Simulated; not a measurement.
# Sr2Al7Ga (Al on 88 % of the Ga sites, one arrangement): unfolded bands, part 2 of 3

Aim: the bands of Sr2Al7Ga (Al on 88 % of the Ga sites, one arrangement) unfolded onto the small cell's zone, to see what the second element does to them.

DFT, PBE, plane-wave PAW, default files, scalar-relativistic.

So far: The structure; Relaxing the atoms.

The structure was built from a prototype and need not be the compound's stable phase.

**3. Unfolding onto the small cell**

The supercell folds the bands of 6 small cells together. Projecting each state on the small cell's wave vectors undoes that and gives the initial-state part of what angle-resolved photoemission maps, without matrix elements.

input.yaml

```yaml
crystal:
  lattice:
    - [-4.4421, 4.4421, 0.0]
    - [4.4421, 8.8842, 0.0]
    - [0.0, 4.4421, -11.0419]
  atoms:
    - { symbol: Sr, position: [-0.0002577362, -0.0025150847, 0.003030557] }
    - { symbol: Sr, position: [0.6662191783, 0.1661329412, 0.5014287022] }
    - { symbol: Sr, position: [0.3340670145, 0.3332063707, -0.0013403998] }
    - { symbol: Sr, position: [-0.000223747, 0.501195976, 0.499251518] }
    - { symbol: Sr, position: [0.6653281393, 0.6665480644, 0.002795657] }
    - { symbol: Sr, position: [0.3341394292, 0.8341827245, 0.4975384171] }
    - { symbol: Al, position: [0.7472793485, 0.2497438025, 0.7503601861] }
    - { symbol: Al, position: [0.4156769453, 0.4139099644, 0.2490054949] }
    - { symbol: Al, position: [0.0840837465, 0.5850995111, 0.7494209153] }
    - { symbol: Ga, position: [0.754617501, 0.7482005056, 0.2491071755] }
    - { symbol: Al, position: [0.4182238712, 0.9146038698, 0.7513941549] }
    - { symbol: Al, position: [0.0803747618, 0.0896961004, 0.2500531335] }
    - { symbol: Al, position: [0.252616663, 0.2497438025, 0.7503601861] }
    - { symbol: Al, position: [0.9214075954, 0.4139099644, 0.2490054949] }
    - { symbol: Al, position: [0.5813958271, 0.5850995111, 0.7494209153] }
    - { symbol: Ga, position: [0.2480748178, 0.7482005056, 0.2491071755] }
    - { symbol: Al, position: [0.9157781041, 0.9146038698, 0.7513941549] }
    - { symbol: Al, position: [0.5798760043, 0.0896961004, 0.2500531335] }
    - { symbol: Al, position: [0.2036520854, 0.2058791144, 0.3868167149] }
    - { symbol: Al, position: [0.8725655439, 0.3733012129, 0.8815676992] }
    - { symbol: Al, position: [0.5405289149, 0.5394704101, 0.3794717602] }
    - { symbol: Al, position: [0.204634187, 0.7044742253, 0.8862574006] }
    - { symbol: Al, position: [0.8732079545, 0.8741372094, 0.3794468817] }
    - { symbol: Al, position: [0.5382104096, 0.0369839741, 0.8865952066] }
    - { symbol: Al, position: [0.1272274257, 0.1263512364, 0.6191939121] }
    - { symbol: Al, position: [0.794618318, 0.2970533742, 0.1137099898] }
    - { symbol: Al, position: [0.4615219079, 0.462730892, 0.6142252922] }
    - { symbol: Ga, position: [0.1298486267, 0.6240930331, 0.1162097135] }
    - { symbol: Al, position: [0.7953638313, 0.7952352024, 0.6140371349] }
    - { symbol: Al, position: [0.4599433309, 0.9590316159, 0.1210817224] }
kpoints:
  mp_grid: { grid: [6, 6, 6] }
scf:
  occupations: { method: fermi_dirac, width: 0.05 }
  n_extra_bands: 32
hamiltonian:
  xc: pbe
  pseudopotentials: { kind: paw }
output:
  forces: true
  stress: true
  efg: { contact_densities: true }
  dos:
    projected:
      site_lists:
        Sr: [0, 1, 2, 3, 4, 5]
        Al: [6, 7, 8, 10, 11, 12, 13, 14, 16, 17, 18, 19, 20, 21, 22, 23, 24, 25, 26, 28, 29]
        Ga: [9, 15, 27]
    de: 0.05
    e_range: [-30, 12]
    method: { smearing: { sigma: 0.1, scheme: gaussian } }
  eigenstates:
    kpoints:
      - [0.0, 0.0, 0.0]
      - [0.0, 0.125, 0.04166667]
      - [0.0, 0.25, 0.08333333]
      - [0.0, 0.375, 0.125]
      - [0.0, 0.5, 0.16666667]
      - [0.0, -0.375, 0.20833333]
      # [... 34 more points ...]
      - [-0.34923333, 0.34923333, 0.0]
      - [-0.41908, 0.41908, 0.0]
    e_range: [-9.0, 4.0]
    unfold: { supercell_matrix: [[1, -1, 0], [2, 1, 3], [0, -1, 1]] }
```

Run with:

```
dft run input.yaml --threads 8 --pin off --max-ram 12288MiB --backend cpu --events-out ev --progress --plain --runs-dir out
```

Numbers of over 12 decimals in the logs are rounded to 6 here.

Output:

```text
[...]
Sr: output.efg is read without spin–orbit coupling, which moves field gradients at and beside such atoms by some per cent and up to a factor of two; PAW files take it under magnetization.noncollinear and magnetization.spin_orbit
[...]
Crystal: 30 atoms, lattice volume = 653.645 Å³
Basis set: ecut = 420 eV, 12823 PW (Γ), exchange–correlation on 90×144×160 points (8 copies of the dense FFT grid, shifted against one another)
Bands: 113, of which v1, the nominal top of the filled ones, is band 81 counted from 1 (80 counted from 0)
Symmetry: 2 space group operations
[...]
k-points: 68 of 216 (time reversal used)
[...]
SCF iter   1: F=—  HF=-43909.457873 eV  |F-HF|=—  |Δ(HF+E_count)|=         —  Δρ=1.31e-3  dr2=3.47e-2  ethr=1.77e-3  ⟨swp⟩=9.0  Hψ=41774  notcnv=0  defer=446
[...]
SCF iter   8: F=-43909.453236 eV  HF=-43909.453236 eV  |F-HF|=1.15e-7  |Δ(HF+E_count)|=   2.71e-8  Δρ=2.80e-6  dr2=4.61e-8  ethr=6.17e-11  ⟨swp⟩=15.2  Hψ=45549  notcnv=0
SCF 1 converged in 8 iterations: F = -43909.453236 eV  dr2 = 4.61e-8
[...]
NSCF: frozen V_eff on 42 k-points
SCF converged after 8 iterations
Free energy (F): -43909.453236 eV
[...]
Internal energy: -43909.391590 eV  (E = F + TS)
E sigma→0 (E₀):  -43909.422413 eV
Entropy (-TS):   -0.061646 eV (-2.055 meV/atom)
Fermi energy:    7.549860 eV
[...]
--- Forces (eV/Å), atoms counted from 1 ---
  atom   1  Sr    -0.00582667    -0.00582667    -0.00326796
  atom   2  Sr     0.00121563     0.00121563    -0.00551808
  atom   3  Sr     0.00185803     0.00185803     0.00890306
  atom   4  Sr     0.00251271     0.00251271    -0.00719232
  atom   5  Sr     0.00593725     0.00593725    -0.01126210
  atom   6  Sr    -0.00418843    -0.00418843     0.01178778
  atom   7  Al     0.00611065    -0.00773218     0.00009258
  atom   8  Al    -0.00381392    -0.00868241    -0.00172623
  atom   9  Al     0.00373165     0.00864973    -0.00058084
  atom  10  Ga    -0.01085284     0.00012765    -0.00056268
  atom  11  Al    -0.01047959    -0.00115286     0.00120747
  atom  12  Al     0.01393090     0.01922830     0.00079716
  atom  13  Al    -0.00773218     0.00611065     0.00009258
  atom  14  Al    -0.00868241    -0.00381392    -0.00172623
  atom  15  Al     0.00864973     0.00373165    -0.00058084
  atom  16  Ga     0.00012765    -0.01085284    -0.00056268
  atom  17  Al    -0.00115286    -0.01047959     0.00120747
  atom  18  Al     0.01922830     0.01393090     0.00079716
  atom  19  Al     0.00131240     0.00131240     0.01151374
  atom  20  Al     0.00057372     0.00057372     0.02703694
  atom  21  Al     0.00617005     0.00617005     0.01619420
  atom  22  Al     0.00149571     0.00149571     0.00661233
  atom  23  Al     0.00232093     0.00232093     0.02320167
  atom  24  Al     0.00033226     0.00033226     0.01811705
  atom  25  Al     0.00086398     0.00086398    -0.02230439
  atom  26  Al    -0.00493883    -0.00493883    -0.01793154
  atom  27  Al    -0.00121683    -0.00121683    -0.01132797
  atom  28  Ga    -0.00997605    -0.00997605    -0.00310570
  atom  29  Al     0.00053767     0.00053767    -0.01324673
  atom  30  Al    -0.00805478    -0.00805478    -0.02665802
  max |Σ_I F_I| component: 6.88e-6 eV/Å
--- Stress (GPa, compression-positive) ---
        1.080739       0.079808      -0.040531
        0.079808       1.080739      -0.040531
       -0.040531      -0.040531       1.923688
  P = ⅓ Tr σ = 1.3617 GPa (13.617 kbar)
--- PAW observables at the nuclei: V_zz in 10²¹ V/m², potentials from the cell's mean, atoms counted from 1 ---
  atom   1  Sr V_zz =    +1.567111   η = 0.2370   by run symmetry: allowed
            electrostatic potential = -5507.804244 V   contact ρ = 401066.679213 e/Å³
  atom   2  Sr V_zz =    +1.211321   η = 0.0340   by run symmetry: allowed
            electrostatic potential = -5507.867526 V   contact ρ = 401067.024960 e/Å³
  atom   3  Sr V_zz =    +1.143412   η = 0.1045   by run symmetry: allowed
            electrostatic potential = -5507.871691 V   contact ρ = 401066.887726 e/Å³
  atom   4  Sr V_zz =    +1.599891   η = 0.0057   by run symmetry: allowed
            electrostatic potential = -5507.820647 V   contact ρ = 401066.922968 e/Å³
  atom   5  Sr V_zz =    +1.466304   η = 0.2187   by run symmetry: allowed
            electrostatic potential = -5507.805605 V   contact ρ = 401066.713046 e/Å³
  atom   6  Sr V_zz =    +1.598265   η = 0.0756   by run symmetry: allowed
            electrostatic potential = -5507.812441 V   contact ρ = 401066.858442 e/Å³
  atom   7  Al V_zz =    -1.818036   η = 0.0305   by run symmetry: allowed
            electrostatic potential = -1229.050875 V   contact ρ = 10086.761445 e/Å³
  atom   8  Al V_zz =    -1.785323   η = 0.1895   by run symmetry: allowed
            electrostatic potential = -1228.955883 V   contact ρ = 10086.614401 e/Å³
  atom   9  Al V_zz =    -1.790616   η = 0.0374   by run symmetry: allowed
            electrostatic potential = -1229.030800 V   contact ρ = 10086.682733 e/Å³
  atom  10  Ga V_zz =    -5.478728   η = 0.2454   by run symmetry: allowed
            electrostatic potential = -4130.452527 V   contact ρ = 187431.056751 e/Å³
  atom  11  Al V_zz =    -1.782067   η = 0.0505   by run symmetry: allowed
            electrostatic potential = -1229.026416 V   contact ρ = 10086.678821 e/Å³
  atom  12  Al V_zz =    -1.823096   η = 0.0238   by run symmetry: allowed
            electrostatic potential = -1229.061257 V   contact ρ = 10086.734251 e/Å³
  atom  13  Al V_zz =    -1.818036   η = 0.0305   by run symmetry: allowed
            electrostatic potential = -1229.050875 V   contact ρ = 10086.761445 e/Å³
  atom  14  Al V_zz =    -1.785323   η = 0.1895   by run symmetry: allowed
            electrostatic potential = -1228.955883 V   contact ρ = 10086.614401 e/Å³
  atom  15  Al V_zz =    -1.790616   η = 0.0374   by run symmetry: allowed
            electrostatic potential = -1229.030800 V   contact ρ = 10086.682733 e/Å³
  atom  16  Ga V_zz =    -5.478728   η = 0.2454   by run symmetry: allowed
            electrostatic potential = -4130.452527 V   contact ρ = 187431.056751 e/Å³
  atom  17  Al V_zz =    -1.782067   η = 0.0505   by run symmetry: allowed
            electrostatic potential = -1229.026416 V   contact ρ = 10086.678821 e/Å³
  atom  18  Al V_zz =    -1.823096   η = 0.0238   by run symmetry: allowed
            electrostatic potential = -1229.061257 V   contact ρ = 10086.734251 e/Å³
  atom  19  Al V_zz =    -1.030223   η = 0.0152   by run symmetry: allowed
            electrostatic potential = -1229.615123 V   contact ρ = 10086.015528 e/Å³
  atom  20  Al V_zz =    -0.857609   η = 0.0312   by run symmetry: allowed
            electrostatic potential = -1229.592626 V   contact ρ = 10085.950522 e/Å³
  atom  21  Al V_zz =    -0.919992   η = 0.0989   by run symmetry: allowed
            electrostatic potential = -1229.390544 V   contact ρ = 10086.046999 e/Å³
  atom  22  Al V_zz =    -0.502669   η = 0.0380   by run symmetry: allowed
            electrostatic potential = -1229.459501 V   contact ρ = 10085.997629 e/Å³
  atom  23  Al V_zz =    -0.870556   η = 0.0325   by run symmetry: allowed
            electrostatic potential = -1229.387548 V   contact ρ = 10086.078714 e/Å³
  atom  24  Al V_zz =    -0.908305   η = 0.0060   by run symmetry: allowed
            electrostatic potential = -1229.571531 V   contact ρ = 10085.997919 e/Å³
  atom  25  Al V_zz =    -0.825687   η = 0.0230   by run symmetry: allowed
            electrostatic potential = -1229.587357 V   contact ρ = 10085.935967 e/Å³
  atom  26  Al V_zz =    -0.946341   η = 0.0186   by run symmetry: allowed
            electrostatic potential = -1229.624828 V   contact ρ = 10085.985536 e/Å³
  atom  27  Al V_zz =    -0.864186   η = 0.0579   by run symmetry: allowed
            electrostatic potential = -1229.564101 V   contact ρ = 10085.977251 e/Å³
  atom  28  Ga V_zz =    -2.943005   η = 0.1161   by run symmetry: allowed
            electrostatic potential = -4130.447474 V   contact ρ = 187425.516580 e/Å³
  atom  29  Al V_zz =    -0.896814   η = 0.0803   by run symmetry: allowed
            electrostatic potential = -1229.562777 V   contact ρ = 10086.009591 e/Å³
  atom  30  Al V_zz =    -0.823925   η = 0.0473   by run symmetry: allowed
            electrostatic potential = -1229.392783 V   contact ρ = 10086.036664 e/Å³
--- Band table (eV; the first three rows and the last of 68) ---
  k-point 0: bands = [... 77 lower, 5.9834, 7.1434, 7.2155, 7.2351, 7.9631, 7.9850, 8.0799, 8.1509, ... 28 higher]
  k-point 1: bands = [... 77 lower, 6.0591, 6.8040, 7.2552, 7.3690, 7.9862, 8.0207, 8.0328, 8.1016, ... 28 higher]
  k-point 2: bands = [... 77 lower, 6.1038, 6.1175, 7.3813, 7.7051, 7.8375, 7.9405, 8.0846, 8.1224, ... 28 higher]
  k-point 67: bands = [... 77 lower, 6.6430, 6.6618, 6.8967, 6.9904, 7.9798, 8.0796, 8.2637, 8.3564, ... 28 higher]
```

Run time: 61 s. Hardware: 8 threads of AMD EPYC 9B45 (Zen 5), shared host; peak memory 5.9 GiB; 7.8 min of CPU time.

This step gave:

```yaml
pressure: 1.362 GPa
zero_of_energy: Fermi level
share_of_occupied_states_in_no_projected_shell: 0.0134 of the occupied states in the window
dos_at_the_fermi_level: 7.554 states/eV/cell
```

A(k,E), total over k along the path and E. Zero: Fermi level.

Values in eV⁻¹, 12 rows by 16 columns, each cell a mean:
```
0.82 1.03 1.96 0.61 0.27 1.48 1.29 1.42 0.36 0.73 1.00 0.81 0.70 1.71 2.38 1.56
0.32 1.67 0.74 1.00 1.34 0.96 1.18 1.55 1.35 1.54 0.85 0.26 0.35 1.62 2.56 2.63
1.87 0.86 0.75 1.08 1.17 0.35 0.51 0.90 1.65 0.99 1.18 2.05 2.26 1.65 1.43 1.41
1.57 0.78 0.25 0.27 0.23 0.73 0.57 0.38 1.66 1.64 1.40 1.43 1.20 1.42 1.62 1.29
1.00 1.37 0.63 0.32 0.42 0.35 0.42 1.00 1.49 1.47 1.19 0.95 0.67 0.77 1.10 1.75
1.47 1.00 1.99 1.94 1.49 1.68 1.65 1.45 0.42 0.57 1.05 1.71 2.50 2.18 1.05 0.99
0.62 0.69 0.39 0.65 0.93 0.86 0.87 0.92 0.69 0.85 1.00 0.56 0.59 0.39 0.46 0.15
1.42 1.67 1.28 0.55 0.29 0.26 0.69 0.92 1.05 0.87 0.91 1.14 0.17 0.10 0.48 0.18
0.38 0.58 1.26 1.86 1.85 1.80 1.20 0.44 0.23 0.32 0.79 0.54 0.34 0.08 0.19 0.77
0.08 0.11 0.20 0.56 1.31 1.44 1.24 0.39 0.19 0.59 0.17 0.09 0.53 0.26 0.31 0.42
0.04 0.06 0.17 0.63 0.40 0.33 0.62 1.30 1.30 0.39 0.06 0.05 0.14 0.67 0.66 0.85
0.07 0.19 0.62 0.23 0.06 0.06 0.08 0.21 0.38 0.60 0.15 0.07 0.05 0.32 0.56 0.60
```
Columns: k along the path (Å⁻¹) from 0 to 3.92 (not evenly spaced); rows upwards: E (eV) from -8.7 to 3.25.

Peaks of A(k,E) at the labelled points: for each region the eleven nearest the zero at most, each over 6 % of that point's highest, and the highest may be left out; weight and spread sum the levels within three half widths or 0.3 eV, so near peaks share levels. Peaks of the spectral function, the first 40 of 43 rows:

```tsv
point	weight on	E (eV)	A (1/eV)	weight near the peak	rms spread of levels (eV)
Γ	total	-4.46	2.399	1.955	0.144
Γ	total	-2.3	3.389	2.074	0.042
Γ	total	-1.58	1.747	0.908	0.044
Γ	total	-0.3	1.972	1.007	0.006
Γ	total	0.46	4.216	2.936	0.098
X	total	-6.42	1.424	1.476	0.334
X	total	-5.42	2.919	2.933	0.245
X	total	-3.12	1.74	1.004	0.054
X	total	-2.32	1.937	1.999	0.254
X	total	-1.82	1.881	1.999	0.254
X	total	0.8	1.686	1.053	0.135
X	total	1.48	2.555	2.014	0.157
P	total	-6.42	1.585	1.446	0.321
P	total	-5.46	3.328	2.939	0.219
P	total	-2.88	1.815	0.999	0.038
P	total	-2.1	3.299	1.996	0.023
P	total	-0.12	1.497	0.998	0.102
P	total	2.36	3.034	1.992	0.069
P	total	3.02	1.689	1.39	0.3
N	total	-7.32	2.077	1.828	0.143
N	total	-4.34	1.422	1.06	0.213
N	total	-3.68	1.761	1.062	0.088
N	total	-1.3	1.804	1.029	0.093
N	total	-0.48	3.238	2.985	0.262
N	total	0.04	2.252	3.187	0.33
N	total	1.02	2.622	2.934	0.283
N	total	1.36	2.194	2.549	0.242
M	total	-7.08	1.493	0.93	0.066
M	total	-2.3	4.557	2.892	0.042
M	total	-0.38	3.169	1.962	0.036
M	total	1.16	3.208	1.99	0.094
M	total	2.08	2.989	1.978	0.092
M	total	2.8	2.047	1.02	0.133
S	total	-7.62	1.691	1.79	0.249
S	total	-7.2	1.65	1.842	0.278
S	total	-5.22	1.421	0.984	0.116
S	total	-2.12	1.901	1.859	0.298
S	total	-1.5	3.251	1.996	0.055
S	total	0	2.918	1.972	0.127
S	total	1.08	1.909	1.98	0.304
```

The DOS has structure finer than the step of the table below, so its rows give means over 1 eV, whole bins alone (the curve runs from -19.4 to 2.98 eV). Peaks (eV: height): total -17.5: 155, -14.8: 102, 1.7: 22.4; Al 3p -5.0: 5.42, -2.9: 9.76, -2.2: 16.1, 1.7: 10.8; Al 3s -7.9: 3.40, -6.4: 4.48, -5.0: 3.55, 0.7: 4.44; Ga 4p -6.9: 0.654, -2.9: 1.46, -2.2: 2.34, 1.7: 1.48; Sr 4d* 1.8: 5.49.

* holds the states left over by the projection beside any projected weight of its own. The DOS by E, zero at the Fermi level; means over each step; 7 of 10 lines; values in states/eV/cell:

```tsv
E (eV)	total	Al 3p	Al 3s	Ga 4p	Sr 4d*	Ga 4s	Sr 5s
-18	25.1	0.532	0.0629	0.0762	0	0.00782	0.0112
-17	10.9	0.197	0.0192	0.0216	0	0.00186	0.00513
-16	0	0	0	0	0	0	0
-15	29.9	0.0429	0.0207	0.0204	0	0.0115	0.00303
-14	0.0754	6.3e-5	1.8e-5	8.5e-5	0	4.4e-5	3.3e-6
-13	0	0	0	0	0	0	0
-12	0	0	0	0	0	0	0
-11	0	0	0	0	0	0	0
-10	0.171	0.0174	0.0686	0.00368	2.7e-4	0.0469	0.0326
-9	3.52	0.760	1.50	0.161	0.00647	0.674	0.374
-8	5.54	1.89	2.53	0.318	0.0152	0.476	0.218
-7	7.48	2.97	3.13	0.491	0.0352	0.563	0.180
-6	6.46	2.90	2.52	0.389	0.0431	0.434	0.109
-5	8.90	4.52	2.96	0.502	0.0739	0.534	0.227
-4	7.89	4.53	2.26	0.538	0.0886	0.227	0.168
-3	10.9	7.37	1.78	1.06	0.152	0.183	0.294
-2	17.2	13.1	1.21	1.84	0.508	0.146	0.222
-1	12.2	8.85	1.01	1.23	0.765	0.179	0.0809
0	8.51	5.05	1.36	0.693	0.944	0.257	0.172
1	16.1	7.32	3.69	0.945	2.99	0.478	0.587
2	19.1	8.73	3.17	1.25	4.92	0.342	0.592
```

Sums over each group's atoms; a table of it gives point samples, which can step over narrow peaks. Table of DOS of the group by E, zero at the Fermi level; 7 of 8 lines; values in states/eV:

```tsv
E (eV)	Al: Al 3p	Al: Al 3s	Ga: Ga 4p	Ga: Ga 4s	Sr: Sr 5s	Sr: Sr 5p	Ga: Ga 3d
-16	0	0	0	0	0	0	0
-15	0.0632	0.0356	0.0384	0.0222	0.00534	0.0182	42.4
-14	0	0	0	0	0	0	0
-13	0	0	0	0	0	0	0
-12	0	0	0	0	0	0	0
-11	0	0	0	0	0	0	0
-10	0	0	0	0	0	0	0
-9	0.651	1.33	0.164	0.687	0.352	0.0370	0.00226
-8	2.41	3.12	0.371	0.612	0.259	0.108	0.00471
-7	3.03	3.17	0.545	0.620	0.179	0.0956	0.00728
-6	2.88	2.37	0.380	0.533	0.0939	0.0558	0.00704
-5	5.22	3.35	0.602	0.631	0.320	0.0909	0.00701
-4	3.63	2.06	0.411	0.173	0.0843	0.0437	0.00405
-3	8.93	2.02	1.34	0.233	0.348	0.126	0.00759
-2	14.1	1.30	1.91	0.147	0.263	0.177	0.00993
-1	9.38	1.03	1.27	0.154	0.0830	0.0407	0.00871
0	4.45	1.18	0.584	0.215	0.137	0.0203	0.00510
1	7.08	3.73	0.912	0.441	0.586	0.0457	0.00824
2	8.11	3.11	1.20	0.374	0.600	0.0374	0.00793
```

Simulated valence spectra by photon energy, shown to 13 eV, since a deeper line would dwarf them at some energies; the 100 % can be that line's tail at the edge; this run's widths, added to any smearing of the DOS itself: Gaussian 0.15 eV, Lorentzian 0.1 eV plus 0.03 an eV of depth. The intensity by binding energy, zero at the Fermi level; values in % of the maximum within 13 eV:

```tsv
binding energy (eV)	21.2 eV	100 eV	1486.7 eV	9251.7 eV
-1.0	1.47	2.65	3.38	2.25
-0.5	3.00	3.71	4.70	3.19
0.0	39.1	22.4	31.1	23.2
0.5	81.0	52.6	63.4	44.4
1.0	99.2	66.6	74.2	46.3
1.5	97.7	78.6	81.1	48.8
2.0	95.3	93.2	93.6	58.8
2.5	56.7	65.3	71.7	50.8
3.0	51.9	65.6	81.5	65.3
3.5	41.0	55.3	76.6	66.4
4.0	30.8	44.7	67.3	59.3
4.5	35.4	54.8	87.1	81.5
5.0	35.2	56.4	96.3	98.7
5.5	23.1	39.3	69.6	72.5
6.0	24.3	42.1	76.5	79.3
6.5	31.6	53.9	99.2	98.4
7.0	26.2	47.0	90.5	95.5
7.5	20.5	39.9	76.4	79.9
8.0	19.4	39.8	78.3	84.1
8.5	15.8	35.7	72.3	79.8
9.0	9.86	28.5	59.5	73.0
9.5	4.75	22.0	40.9	48.7
10.0	1.43	18.1	22.3	16.3
10.5	0.790	20.6	22.1	12.1
11.0	0.546	25.4	25.4	11.9
11.5	-	33.0	31.2	13.0
12.0	-	45.1	40.5	15.1
12.5	-	65.8	56.1	18.4
```

Maxima picked by a test of local sharpness, so broad peaks and shoulders can be missing; peaks within 0.45 eV of a curve's cut are left out. Valence peaks, by row:

```tsv
photon energy (eV)	binding energy (eV)	height (% of the maximum within 13 eV)	main shell	its share (%)
21.2	7.9	19.98	Al 3s	49.6
21.2	6.5	31.79	Al 3s	43.6
21.2	4.95	35.51	Al 3s	33.83
21.2	4.45	35.52	Al 3p	34.1
21.2	2.95	53.36	Al 3p	38.15
21.2	1.85	96.56	Sr 4d*	45.33
21.2	1.6	99.68	Sr 4d*	50.68
21.2	1.2	98.7	Sr 4d*	59.55
21.2	0.95	100	Sr 4d*	62.34
100	17.55	375.1	Sr 4p	85.9
100	14.85	3999	Ga 3d	99.86
100	7.9	40.41	Al 3s	42.92
100	6.5	54.22	Al 3s	44.75
100	4.95	56.59	Al 3p	47.13
100	2.95	66.88	Al 3p	69.09
100	2.15	96.19	Al 3p	80.23
1487	17.55	3149	Sr 4p	98.84
1487	14.85	2675	Ga 3d	98.25
1487	8.4	73.18	Al 3s	55.09
1487	7.9	80.02	Al 3s	55.61
1487	6.55	100	Al 3s	62
1487	5	96.66	Al 3s	55.77
1487	3.4	79.93	Al 3s	47.66
1487	2.95	82.26	Al 3s	40.41
1487	2.15	96.94	Al 3p	33.94
1487	1.2	77.15	Al 3p	29.14
9252	17.55	3182	Sr 4p	99.8
9252	14.85	298.9	Ga 3d	83.92
9252	8.65	80.04	Ga 4s	42.3
9252	8.5	79.87	Al 3s	43.44
9252	7.9	86.57	Al 3s	45.69
9252	6.6	100	Al 3s	54.36
9252	5.9	80.18	Al 3s	44.97
9252	5.05	99.69	Al 3s	47.66
9252	3.4	68.41	Al 3s	49.5
9252	3	65.79	Al 3s	45.49
9252	2.2	63.01	Al 3s	33.85
9252	1.15	49.09	Al 3s	35.29
9252	0.6	47.9	Al 3s	34.94
```

(Continued in part 3 of 3.)

[Logs are printed without paths, hosts, clocks, repeated set-up lines and the standing remarks that a program may print on its own settings, such as how far it seeks lower states.]

[Hosts, paths, dates, database ids (printed as entryN), source tags and the programs' standing remarks are cut or masked in the printed files.]

[Maps of the electrostatic potential energy from the program leave out the sawtooth potential of an applied field or a dipole correction, so their vacuum need not be flat; work functions include it.]
